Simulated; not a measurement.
# Transmission past a defect: (2,2) SiC nanotube, vacancy of one C, part 2 of 5

Wanted: the relaxed defect and the transmission past it, beside the channels of the perfect wire.

DFT PBE, plane waves, PAW; relaxation of a wire's period (the session's first sound run).

So far. Step 2 (Relaxation of atoms and period): The cell's length comes to 3.160 Å with spin left out.

**3. The wire at its relaxed period**

This step: DFT PBE, plane waves, PAW; channels and complex bands of a perfect wire.

At the relaxed period the Bloch states of the perfect wire are found at each energy: those that move forward count the open channels, and those that decay describe how a disturbance dies away inside the wire itself. An energy step of 0.035 eV is under the 0.039 eV that the program asks for its thermal average at 300 K.

Input file input.yaml:

```yaml
crystal:
  lattice:
    - [10.219, 0.0, 0.0]
    - [0.0, 10.219, 0.0]
    - [0.0, 0.0, 3.1597465209]
  atoms:
    - { symbol: Si, position: [0.347179671, 0.460975249, 0.0] }
    - { symbol: C, position: [0.456784494, 0.321536006, 0.0] }
    - { symbol: C, position: [0.543181078, 0.678429566, 0.0] }
    - { symbol: Si, position: [0.6527859, 0.538990323, 0.0] }
    - { symbol: C, position: [0.321536006, 0.543181078, 0.5] }
    - { symbol: Si, position: [0.460975249, 0.6527859, 0.5] }
    - { symbol: Si, position: [0.538990323, 0.347179671, 0.5] }
    - { symbol: C, position: [0.678429566, 0.456784494, 0.5] }
kpoints:
  mp_grid: { grid: [1, 1, 26] }
scf:
  occupations: { method: fermi_dirac, width: 0.05 }
hamiltonian:
  xc: pbe
output:
  transmission:
    e_range: [-1.26, 1.26]
    de: 0.035
    kmesh: [1, 1]
    reduced_basis: true
    leads: [[0, 0]]
basis:
  ecutwfc: "350 eV"
```

The run is started by

```
$ dft run input.yaml --threads 4 --pin off --max-ram 16384MiB --backend cpu --events-out ev --progress --plain --runs-dir out
```

Numbers of over 12 decimals in the logs are rounded to 6 here.

Log:

```text
Warning: basis.ecutwfc = 350 eV is below the records' recommended 420 eV, and the density's cutoff is lower with it unless basis.ecutrho_ratio is high enough to keep the records' density cutoff: compare with a run at a higher cutoff
[...]
Crystal: 8 atoms, lattice volume = 329.966 Å³
Basis set: ecut = 350 eV, 4921 PW (Γ)
Bands: 24, of which v1, the nominal top of the filled ones, is band 16 counted from 1 (15 counted from 0)
Symmetry: 8 space group operations
[...]
k-points: 14 of 26
[...]
SCF iter   1: F=—  HF=-3540.882511 eV  |F-HF|=—  |Δ(HF+E_count)|=         —  Δρ=3.32e-3  dr2=2.73e-2  ethr=1.77e-3  ⟨swp⟩=9.9  Hψ=2494  notcnv=0
[...]
SCF iter   7: F=-3540.885242 eV  HF=-3540.885242 eV  |F-HF|=1.65e-8  |Δ(HF+E_count)|=   2.05e-7  Δρ=2.67e-6  dr2=2.40e-8  ethr=3.13e-10  ⟨swp⟩=10.9  Hψ=1729  notcnv=0
SCF 1 converged in 7 iterations: F = -3540.885242 eV  dr2 = 2.40e-8
[...]
transmission: 4 of 24 steps passed
transmission: 8 of 24 steps passed
[...]
transmission: 24 of 24 steps passed
Second SCF, for the conductance: iteration 1, dr2 5.008e-8 eV
Second SCF, for the conductance: iteration 2, dr2 1.017e-8 eV
Second SCF, for the conductance: iteration 3, dr2 2.321e-9 eV
transmission: 4 of 24 steps passed
transmission: 8 of 24 steps passed
[...]
transmission: 24 of 24 steps passed
SCF converged after 7 iterations
Free energy (F): -3540.885242 eV
[...]
Internal energy: -3540.885242 eV  (E = F + TS)
E sigma→0 (E₀):  -3540.885242 eV
Entropy (-TS):   -0.000000 eV (-0.000 meV/atom)
Fermi energy:    -0.764153 eV
[...]
--- Band table (eV; the first three rows and the last of 14) ---
  k-point 0: bands = [... 12 lower, -3.1824, -3.0865, -2.6594, -2.1523, 0.4314, 1.7059, 1.9401, 1.9401, ... 4 higher]
  k-point 1: bands = [... 12 lower, -3.1515, -3.1515, -2.6657, -2.0879, 0.4510, 1.7988, 1.9686, 1.9686, ... 4 higher]
  k-point 2: bands = [... 12 lower, -3.0765, -3.0765, -2.6934, -1.9348, 0.5050, 2.0183, 2.0183, 2.0661, ... 4 higher]
  k-point 13: bands = [... 12 lower, -3.6691, -3.6691, -1.9860, -1.9860, -0.0103, -0.0103, 1.6772, 1.6772, ... 4 higher]
--- Transmission ---
  basis      : 761 plane waves across, 4 finite elements along
  points     : 1, standing for a mesh of 1 x 1
  filling    : by a second SCF (3 iterations) under fermi_dirac of width 0.025852 eV on a mesh of 1 x 1 x 33, whose Fermi level is -0.763667 eV
  energies   : 73 from -1.260000 to 1.260000 eV about the Fermi level, 0.035000 eV apart; the leads are filled to 0.000000 eV, and channels, transmission and decay are at 0.000000 eV
  crystal 0  : Si4C4, at the sites [0, 0], period 3.1597 Å: whole cells are its period
    offset         : up to 0.0000 Å between an atom of the period and one for which it stands
    filled         : 3.9 meV over the level at which it is neutral
    channels       : 0.000000e0 a spin
    conductance    : 6.2156e1 S/m² at 300 K; may be off by some 0.4 % by where its bands' edges are placed, 0.7 % from the distance to neutral
    slowest decay  : 0.2792 /Å at (0.0000, 0.0000)
```

It took 3.9 min on 4 threads of Arm Neoverse V1, shared host; peak memory 1.3 GiB.

This step gave:

```
channels at the energy nearest the Fermi level, one spin        : 0
conductance of the lead as this run defines it                  : 8.38e-13 G₀
slowest decay in the lead at the energy nearest the Fermi level : 0.2792 Å⁻¹
band gap                                                        : 1.512 eV
```

Open channels of the lead, one spin against energy, zero at the Fermi level:

energy (eV), open channels of the lead, one spin and a bar:
```
    -1.26       4.00 ##############################
    -1.19       2.00 ###############
    -1.12       2.00 ###############
    -1.05       2.00 ###############
    -0.98       2.00 ###############
    -0.91       2.00 ###############
    -0.84       2.00 ###############
    -0.77       2.00 ###############
    -0.70       0.00 
    -0.63       0.00 
    -0.59       0.00 
    -0.53       0.00 
    -0.46       0.00 
    -0.39       0.00 
    -0.32       0.00 
    -0.24       0.00 
    -0.17       0.00 
    -0.10       0.00 
    -0.04       0.00 
     0.00       0.00 
     0.04       0.00 
     0.10       0.00 
     0.17       0.00 
     0.24       0.00 
     0.32       0.00 
     0.39       0.00 
     0.46       0.00 
     0.53       0.00 
     0.59       0.00 
     0.63       0.00 
     0.70       0.00 
     0.77       2.00 ###############
     0.84       2.00 ###############
     0.91       2.00 ###############
     0.98       2.00 ###############
     1.05       2.00 ###############
     1.12       2.00 ###############
     1.19       2.00 ###############
     1.26       3.00 ######################
```

The slowest values at each energy, most degenerate partners merged, listed up to 1.5 1/Å. Table of Im kz of the slowest decaying states by energy, zero at the Fermi level:

| energy (eV) | decay 1 (Å⁻¹) | decay 2 (Å⁻¹) | decay 3 (Å⁻¹) | decay 4 (Å⁻¹) |
| --- | --- | --- | --- | --- |
| -1.26 | 0.243 | 0.251 | 0.319 | 0.524 |
| -1.16 | 0.201 | 0.259 | 0.320 | 0.532 |
| -1.05 | 0.240 | 0.266 | 0.321 | 0.538 |
| -0.94 | 0.264 | 0.272 | 0.322 | 0.543 |
| -0.84 | 0.278 | 0.282 | 0.323 | 0.546 |
| -0.77 | 0.282 | 0.291 | 0.323 | 0.548 |
| -0.67 | 0.109 | 0.287 | 0.301 | 0.324 |
| -0.56 | 0.157 | 0.291 | 0.309 | 0.324 |
| -0.46 | 0.192 | 0.295 | 0.315 | 0.324 |
| -0.35 | 0.219 | 0.298 | 0.318 | 0.323 |
| -0.24 | 0.241 | 0.300 | 0.320 | 0.323 |
| -0.14 | 0.260 | 0.302 | 0.320 | 0.322 |
| -0.04 | 0.275 | 0.303 | 0.319 | 0.321 |
| 0.00 | 0.279 | 0.303 | 0.318 | 0.321 |
| 0.04 | 0.283 | 0.303 | 0.317 | 0.320 |
| 0.14 | 0.294 | 0.303 | 0.313 | 0.319 |
| 0.24 | 0.302 | 0.302 | 0.307 | 0.317 |
| 0.35 | 0.276 | 0.299 | 0.308 | 0.315 |
| 0.46 | 0.219 | 0.295 | 0.312 | 0.313 |
| 0.56 | 0.171 | 0.289 | 0.310 | 0.315 |
| 0.67 | 0.114 | 0.280 | 0.308 | 0.316 |
| 0.77 | 0.267 | 0.304 | 0.316 | 0.324 |
| 0.84 | 0.255 | 0.302 | 0.315 | 0.316 |
| 0.94 | 0.229 | 0.298 | 0.304 | 0.312 |
| 1.05 | 0.187 | 0.293 | 0.294 | 0.308 |
| 1.16 | 0.104 | 0.281 | 0.290 | 0.303 |
| 1.26 | 0.269 | 0.285 | 0.296 | 0.419 |

By hand: a barrier of this wire, of length L, would pass T ∝ exp(−2κL) at this energy; with κ = 0.279 Å⁻¹ one decade takes ln 10 / (2κ) = 4.12 Å.

At the computed energy nearest the Fermi level there are 0 channels a spin, and the thermal average gives 8.4e-13 G₀; the gap is 1.51 eV.

(Part 2 of 5 ends here.)

[Logs are printed without paths, hosts, clocks, repeated set-up lines and the standing remarks that a program may print on its own settings, such as how far it seeks lower states.]

[Hosts, paths, dates, database ids (printed as entryN), source tags and the programs' standing remarks are cut or masked in the printed files.]
